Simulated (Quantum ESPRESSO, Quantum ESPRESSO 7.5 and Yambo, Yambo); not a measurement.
# ZrSeS (1T monolayer (Janus)): G0W0 with Yambo, start to end

Aim: the G0W0 gap of ZrSeS (1T monolayer (Janus)) on PBE with spin-orbit coupling, step by step.

Calculated with Quantum ESPRESSO 7.5 and Yambo 5.3.0; PBE and many-body steps on it, plane waves.

## Step 1: The structure

The cell holds 3 atoms: 1 Zr, 1 S and 1 Se. Cell: a = 3.748 Å, b = 3.748 Å, c = 16.000 Å, α = 90.0°, β = 90.0°, γ = 120.0°. Vacuum lies along c.

The structure was relaxed with PBE. The runs that relaxed it are not among those shown.

## Step 2: Ground state

This step: Quantum ESPRESSO 7.5; DFT, PBE with spin-orbit coupling, plane waves, norm-conserving pseudopotentials.

The ground-state density comes first.

File pw.in:

```
&control
  calculation = 'scf'
  prefix = 'x'
  outdir = 'o'
  pseudo_dir = 'pseudo'
/
&system
  ibrav = 0
  nat = 3
  ntyp = 3
  ecutwfc = 78.0
  nbnd = 44
  force_symmorphic = .true.
  noncolin = .true.
  lspinorb = .true.
/
&electrons
  conv_thr = 1e-10
  electron_maxstep = 80
  mixing_beta = 0.5
/
ATOMIC_SPECIES
  Zr 91.224 Zr.upf
  S 32.06 S.upf
  Se 78.971 Se.upf
CELL_PARAMETERS angstrom
  3.7479511334 0.0000000002 0.0000000000
  -1.8739755668 3.2458208936 0.0000000000
  0.0000000000 0.0000000000 16.0000000000
ATOMIC_POSITIONS crystal
  Zr 0.0000000000 0.0000000000 0.5051880381
  S 0.3333333333 0.6666666667 0.5917511271
  Se 0.6666666667 0.3333333333 0.4030608348
K_POINTS automatic
  9 9 1 0 0 0
```

Launch:

```
OMP_NUM_THREADS=1 mpirun -n 4 pw.x -nk 4 -in pw.in > pw.out
```

Output:

```text
Program PWSCF v.7.5 starts

     This program is part of the open-source Quantum ESPRESSO suite
     for quantum simulation of materials; please cite
         "P. Giannozzi et al., J. Phys.:Condens. Matter 21 395502 (2009);
         "P. Giannozzi et al., J. Phys.:Condens. Matter 29 465901 (2017);
         "P. Giannozzi et al., J. Chem. Phys. 152 154105 (2020);
     in publications or presentations arising from this work. More details at
     Message from routine setup:
     using ibrav=0 with symmetry is DISCOURAGED, use correct ibrav instead

     G-vector sticks info

     bravais-lattice index     =            0
     lattice parameter (alat)  =       7.0826  a.u.
     unit-cell volume          =    1313.5151 (a.u.)^3
     number of atoms/cell      =            3
     number of atomic types    =            3
     number of electrons       =        34.00
     number of Kohn-Sham states=           44
     kinetic-energy cutoff     =      78.0000  Ry
     charge density cutoff     =     312.0000  Ry
     scf convergence threshold =      1.0E-10
     mixing beta               =       0.5000
     number of iterations used =            8  plain     mixing
     Exchange-correlation= PBE
                           (   1   4   3   4   0   0   0)
     Non magnetic calculation with spin-orbit

     celldm(1)=   7.082601  celldm(2)=   0.000000  celldm(3)=   0.000000
     celldm(4)=   0.000000  celldm(5)=   0.000000  celldm(6)=   0.000000

     crystal axes: (cart. coord. in units of alat)
               a(1) = (   1.000000   0.000000   0.000000 )
               a(2) = (  -0.500000   0.866025   0.000000 )
               a(3) = (   0.000000   0.000000   4.268999 )

     reciprocal axes: (cart. coord. in units 2 pi/alat)
               b(1) = (  1.000000  0.577350 -0.000000 )
               b(2) = ( -0.000000  1.154701  0.000000 )
               b(3) = (  0.000000 -0.000000  0.234247 )
     Pseudo is Norm-conserving + core correction, Zval = 12.0
     Generated using ONCVPSP code by D. R. Hamann
     Using radial grid of 1622 points, 10 beta functions with:
     Pseudo is Norm-conserving + core correction, Zval =  6.0
     Generated using ONCVPSP code by D. R. Hamann
     Using radial grid of 1146 points, 10 beta functions with:
     Pseudo is Norm-conserving + core correction, Zval = 16.0
     Generated using ONCVPSP code by D. R. Hamann
     Using radial grid of 1214 points, 10 beta functions with:
     Zr               12.00    91.22400     Zr( 1.00)
     S                 6.00    32.06000     S ( 1.00)
     Se               16.00    78.97100     Se( 1.00)

      6 Sym. Ops. (no inversion) found

   Cartesian axes

     site n.     atom                  positions (alat units)
         1        Zr     tau(   1) = (   0.0000000   0.0000000   2.1566473  )
         2        S      tau(   2) = (  -0.0000000   0.5773503   2.5261850  )
         3        Se     tau(   3) = (   0.5000000   0.2886751   1.7206663  )

     number of k points=    12
                       cart. coord. in units 2pi/alat
        k(    1) = (   0.0000000   0.0000000   0.0000000), wk =   0.0123457
        k(    2) = (  -0.0000000   0.1283001   0.0000000), wk =   0.0740741
        k(    3) = (  -0.0000000   0.2566001   0.0000000), wk =   0.0740741
        k(    4) = (  -0.0000000   0.3849002   0.0000000), wk =   0.0740741
        k(    5) = (  -0.0000000   0.5132002   0.0000000), wk =   0.0740741
        k(    6) = (   0.1111111   0.1924501   0.0000000), wk =   0.0740741
        k(    7) = (   0.1111111   0.3207501   0.0000000), wk =   0.1481481
        k(    8) = (   0.1111111   0.4490502   0.0000000), wk =   0.1481481
        k(    9) = (   0.1111111   0.5773503   0.0000000), wk =   0.0740741
        k(   10) = (   0.2222222   0.3849002   0.0000000), wk =   0.0740741
        k(   11) = (   0.2222222   0.5132002   0.0000000), wk =   0.1481481
        k(   12) = (   0.3333333   0.5773503   0.0000000), wk =   0.0246914

     Dense  grid:   122137 G-vectors     FFT dimensions: (  40,  40, 180)

     Initial potential from superposition of free atoms

     starting charge      33.9975, renormalised to      34.0000
     Starting wfcs are   46 randomized atomic wfcs

     per-process dynamical memory:   215.7 Mb

     Self-consistent Calculation

     iteration #  1     ecut=    78.00 Ry     beta= 0.50

     Threshold (ethr) on eigenvalues was too large:
     Diagonalizing with lowered threshold

     total energy              =    -366.01904325 Ry
     estimated scf accuracy    <       0.16965039 Ry

     iteration #  2     ecut=    78.00 Ry     beta= 0.50

     total energy              =    -366.03826429 Ry
     estimated scf accuracy    <       0.08550054 Ry

     iteration #  3     ecut=    78.00 Ry     beta= 0.50

     total energy              =    -366.05939957 Ry
     estimated scf accuracy    <       0.02368571 Ry

     iteration #  4     ecut=    78.00 Ry     beta= 0.50

     total energy              =    -366.06174050 Ry
     estimated scf accuracy    <       0.00246720 Ry

     iteration #  5     ecut=    78.00 Ry     beta= 0.50

     total energy              =    -366.06217378 Ry
     estimated scf accuracy    <       0.00339234 Ry

     iteration #  6     ecut=    78.00 Ry     beta= 0.50

     total energy              =    -366.06252424 Ry
     estimated scf accuracy    <       0.00009351 Ry

     iteration #  7     ecut=    78.00 Ry     beta= 0.50

     total energy              =    -366.06254249 Ry
     estimated scf accuracy    <       0.00000264 Ry

     iteration #  8     ecut=    78.00 Ry     beta= 0.50

     total energy              =    -366.06254343 Ry
     estimated scf accuracy    <       0.00000094 Ry

     iteration #  9     ecut=    78.00 Ry     beta= 0.50

     total energy              =    -366.06254352 Ry
     estimated scf accuracy    <       0.00000007 Ry

     iteration # 10     ecut=    78.00 Ry     beta= 0.50

     total energy              =    -366.06254354 Ry
     estimated scf accuracy    <       0.00000003 Ry

     iteration # 11     ecut=    78.00 Ry     beta= 0.50

     total energy              =    -366.06254355 Ry
     estimated scf accuracy    <          3.4E-10 Ry

     iteration # 12     ecut=    78.00 Ry     beta= 0.50

     total energy              =    -366.06254355 Ry
     estimated scf accuracy    <          2.5E-10 Ry

     iteration # 13     ecut=    78.00 Ry     beta= 0.50

     End of self-consistent calculation

          k = 0.0000 0.0000 0.0000 ( 15169 PWs)   bands (ev):

   -49.9183 -49.9183 -47.7315 -47.7315 -47.7176 -47.7176 -46.8404 -46.8404
   -46.8305 -46.8305 -46.8212 -46.8212 -29.0987 -29.0987 -27.3731 -27.3731
   -27.2880 -27.2880 -13.3955 -13.3955 -12.3930 -12.3930  -4.5966  -4.5966
    -3.4839  -3.4839  -3.4383  -3.4383  -1.7303  -1.7303  -0.7250  -0.7250
    -0.5109  -0.5109   0.6372   0.6372   0.6424   0.6424   1.4613   1.4613
     4.0772   4.0772   4.1469   4.1469

          k =-0.0000 0.1283 0.0000 ( 15195 PWs)   bands (ev):

   -49.9168 -49.9168 -47.7314 -47.7314 -47.7176 -47.7175 -46.8404 -46.8404
   -46.8305 -46.8305 -46.8212 -46.8211 -29.1059 -29.1043 -27.3769 -27.3742
   -27.3040 -27.3036 -13.2847 -13.2825 -12.3998 -12.3975  -4.4517  -4.4516
    -3.7176  -3.6902  -3.4015  -3.3977  -1.6821  -1.5256  -1.4628  -1.2432
    -0.9657  -0.9427   0.7145   0.7200   1.0578   1.0584   1.6745   1.6860
     3.5295   3.5342   4.0295   4.0316

          k =-0.0000 0.2566 0.0000 ( 15275 PWs)   bands (ev):

   -49.9129 -49.9129 -47.7313 -47.7313 -47.7176 -47.7174 -46.8402 -46.8402
   -46.8304 -46.8304 -46.8212 -46.8211 -29.1233 -29.1208 -27.3925 -27.3873
   -27.3352 -27.3335 -12.9961 -12.9910 -12.4070 -12.4055  -4.1954  -4.1843
    -3.9425  -3.9421  -3.2859  -3.2833  -2.7929  -2.7195  -1.5145  -1.4465
    -1.2646  -1.2257   0.5214   0.5325   1.6412   1.6461   2.0122   2.0127
     3.2885   3.3174   3.9855   3.9912

          k =-0.0000 0.3849 0.0000 ( 15259 PWs)   bands (ev):

     [... further k-points ...]

     highest occupied, lowest unoccupied level (ev):    -0.5109    0.1512

!    total energy              =    -366.06254355 Ry
     estimated scf accuracy    <          5.4E-12 Ry

     The total energy is the sum of the following terms:
     one-electron contribution =   -1059.86506408 Ry
     hartree contribution      =     527.88672079 Ry
     xc contribution           =     -74.77801304 Ry
     ewald contribution        =     240.69381278 Ry

     convergence has been achieved in  13 iterations

     XML data file, charge density, pseudopotentials, collected wavefunctions

=------------------------------------------------------------------------------=
   JOB DONE.
=------------------------------------------------------------------------------=
```

It took 87 s on 4 MPI ranks of Arm Neoverse V2, shared host; peak memory 1.6 GiB; 5.8 min of CPU time.

Numbers from this step:

* total energy: -4980.5346 eV
* gap: 0.6621 eV
* k of the valence top: 0, 0, 0
* k of the conduction bottom: 0, 0.4444, 0
* least direct gap: 1.148 eV

The gap is indirect, with the least direct gap 0.49 eV higher.

## Step 3: Bands along the symmetry lines

The cheap functional maps the bands first; the places of the edges decide which points the dearer methods must see.

File pw.in:

```
&control
  calculation = 'bands'
  prefix = 'x'
  outdir = 'o'
  pseudo_dir = 'pseudo'
/
&system
  ibrav = 0
  nat = 3
  ntyp = 3
  ecutwfc = 78.0
  nbnd = 46
  force_symmorphic = .true.
  noncolin = .true.
  lspinorb = .true.
/
&electrons
  conv_thr = 1e-9
  electron_maxstep = 80
  diago_full_acc = .true.
  diago_thr_init = 5e-6
/
ATOMIC_SPECIES
  Zr 91.224 Zr.upf
  S 32.06 S.upf
  Se 78.971 Se.upf
CELL_PARAMETERS angstrom
  3.7479511334 0.0000000002 0.0000000000
  -1.8739755668 3.2458208936 0.0000000000
  0.0000000000 0.0000000000 16.0000000000
ATOMIC_POSITIONS crystal
  Zr 0.0000000000 0.0000000000 0.5051880381
  S 0.3333333333 0.6666666667 0.5917511271
  Se 0.6666666667 0.3333333333 0.4030608348
K_POINTS crystal
  25
  0.00000000 0.00000000 0.00000000 1
  0.06250000 0.00000000 0.00000000 1
  0.12500000 0.00000000 0.00000000 1
  0.18750000 0.00000000 0.00000000 1
  0.25000000 0.00000000 0.00000000 1
  0.31250000 0.00000000 0.00000000 1
  0.37500000 0.00000000 0.00000000 1
  0.43750000 0.00000000 0.00000000 1
  0.50000000 0.00000000 0.00000000 1
  0.47916667 0.04166667 0.00000000 1
  0.45833333 0.08333333 0.00000000 1
  0.43750000 0.12500000 0.00000000 1
  0.41666666 0.16666666 0.00000000 1
  0.39583333 0.20833333 0.00000000 1
  0.37500000 0.25000000 0.00000000 1
  0.35416666 0.29166666 0.00000000 1
  0.33333333 0.33333333 0.00000000 1
  0.29166666 0.29166666 0.00000000 1
  0.25000000 0.25000000 0.00000000 1
  0.20833333 0.20833333 0.00000000 1
  0.16666666 0.16666666 0.00000000 1
  0.12500000 0.12500000 0.00000000 1
  0.08333333 0.08333333 0.00000000 1
  0.04166667 0.04166667 0.00000000 1
  0.00000000 0.00000000 0.00000000 1
```

Output:

```text
[banner, memory and clock lines left out]
Program PWSCF v.7.5 starts

     Atomic positions and unit cell read from directory:
     o/x.save/

     Message from routine setup:
     using ibrav=0 with symmetry is DISCOURAGED, use correct ibrav instead

     G-vector sticks info

     bravais-lattice index     =            0
     lattice parameter (alat)  =       7.0826  a.u.
     unit-cell volume          =    1313.5151 (a.u.)^3
     number of atoms/cell      =            3
     number of atomic types    =            3
     number of electrons       =        34.00
     number of Kohn-Sham states=           46
     kinetic-energy cutoff     =      78.0000  Ry
     charge density cutoff     =     312.0000  Ry
     Exchange-correlation= PBE
                           (   1   4   3   4   0   0   0)
     Non magnetic calculation with spin-orbit

     celldm(1)=   7.082601  celldm(2)=   0.000000  celldm(3)=   0.000000
     celldm(4)=   0.000000  celldm(5)=   0.000000  celldm(6)=   0.000000

     crystal axes: (cart. coord. in units of alat)
               a(1) = (   1.000000   0.000000   0.000000 )
               a(2) = (  -0.500000   0.866025   0.000000 )
               a(3) = (   0.000000   0.000000   4.268999 )

     reciprocal axes: (cart. coord. in units 2 pi/alat)
               b(1) = (  1.000000  0.577350 -0.000000 )
               b(2) = ( -0.000000  1.154701  0.000000 )
               b(3) = (  0.000000 -0.000000  0.234247 )
     Pseudo is Norm-conserving + core correction, Zval = 12.0
     Generated using ONCVPSP code by D. R. Hamann
     Using radial grid of 1622 points, 10 beta functions with:
     Pseudo is Norm-conserving + core correction, Zval =  6.0
     Generated using ONCVPSP code by D. R. Hamann
     Using radial grid of 1146 points, 10 beta functions with:
     Pseudo is Norm-conserving + core correction, Zval = 16.0
     Generated using ONCVPSP code by D. R. Hamann
     Using radial grid of 1214 points, 10 beta functions with:
     Zr               12.00    91.22400     Zr( 1.00)
     S                 6.00    32.06000     S ( 1.00)
     Se               16.00    78.97100     Se( 1.00)

      6 Sym. Ops. (no inversion) found

   Cartesian axes

     site n.     atom                  positions (alat units)
         1        Zr     tau(   1) = (   0.0000000   0.0000000   2.1566473  )
         2        S      tau(   2) = (  -0.0000000   0.5773503   2.5261850  )
         3        Se     tau(   3) = (   0.5000000   0.2886751   1.7206663  )

     number of k points=    25
                       cart. coord. in units 2pi/alat
        k(    1) = (   0.0000000   0.0000000   0.0000000), wk =   0.0400000
        k(    2) = (   0.0625000   0.0360844   0.0000000), wk =   0.0400000
        k(    3) = (   0.1250000   0.0721688   0.0000000), wk =   0.0400000
[...]
[... 13 further rows ...]
        k(   24) = (   0.0416667   0.0721688   0.0000000), wk =   0.0400000
        k(   25) = (   0.0000000   0.0000000   0.0000000), wk =   0.0400000

     Dense  grid:   122137 G-vectors     FFT dimensions: (  40,  40, 180)

     The potential is recalculated from file :
     o/x.save/charge-density

     Starting wfcs are   46 randomized atomic wfcs

     Band Structure Calculation

     End of band structure calculation

          k = 0.0000 0.0000 0.0000 ( 15169 PWs)   bands (ev):

   -49.9183 -49.9183 -47.7315 -47.7315 -47.7176 -47.7176 -46.8404 -46.8404
   -46.8305 -46.8305 -46.8212 -46.8212 -29.0987 -29.0987 -27.3731 -27.3731
   -27.2881 -27.2881 -13.3955 -13.3955 -12.3930 -12.3930  -4.5966  -4.5966
[...]
4.0770   4.0770   4.1469   4.1469   4.1893   4.1894

          k = 0.0625 0.0361 0.0000 ( 15203 PWs)   bands (ev):

[...]
3.8368   3.8419   4.0833   4.0837   4.3223   4.3256

          k = 0.1250 0.0722 0.0000 ( 15215 PWs)   bands (ev):

[...]
3.4527   3.4607   4.0148   4.0173   4.6579   4.6610

[...]
k = 0.0417 0.0722 0.0000 ( 15194 PWs)   bands (ev):

[...]
3.7787   3.7935   4.0491   4.0608   4.3704   4.3757

          k = 0.0000 0.0000 0.0000 ( 15169 PWs)   bands (ev):

[...]
-3.4839  -3.4839  -3.4383  -3.4383  -1.7303  -1.7303  -0.7250  -0.7250
    -0.5109  -0.5109   0.6372   0.6372   0.6424   0.6424   1.4613   1.4613
     4.0770   4.0771   4.1469   4.1469   4.1893   4.1894

     XML data file, pseudopotentials, collected wavefunctions
```

Run time: 56 s. Hardware: 4 MPI ranks; peak memory 0.97 GiB.

This step gave:

```yaml
gap: 0.6445 eV
k_of_the_valence_top: 0, 0, 0
k_of_the_conduction_bottom: 0.5, 0, 0
least_direct_gap: 1.148 eV
```

The gap is 0.644 eV, −0.018 eV from the run before at this level.

Electronic bands along the path, in eV, zero at the top of the highest filled band:

```
  point  band 31  band 32  band 33  band 34  band 35  band 36  band 37  band 38
      Γ    -0.21    -0.21     0.00     0.00     1.15     1.15     1.15     1.15
halfway    -1.07    -1.01    -0.81    -0.77     0.97     0.98     2.26     2.27
      M    -1.55    -1.55    -1.10    -1.10     0.64     0.64     2.70     2.70
halfway    -2.04    -2.01    -1.62    -1.52     1.31     1.33     2.57     2.64
      K    -2.12    -2.03    -1.97    -1.93     1.85     1.85     2.34     2.42
halfway    -1.64    -1.61    -0.90    -0.81     1.46     1.50     1.88     1.93
      Γ    -0.21    -0.21     0.00     0.00     1.15     1.15     1.15     1.15
```

(Continued in part 2 of 3.)

[Paths, hosts, dates, memory and timing lines, banners, echoed tables and standing remarks are left out of the program output.]

[Logs are printed without paths, hosts, clocks, repeated set-up lines and the standing remarks that a program may print on its own settings, such as how far it seeks lower states.]

[Runs of the session that timed out or met a known fault of the program may be left out.]

[Hosts, paths, dates, database ids (printed as entryN), source tags and the programs' standing remarks are cut or masked in the printed files.]
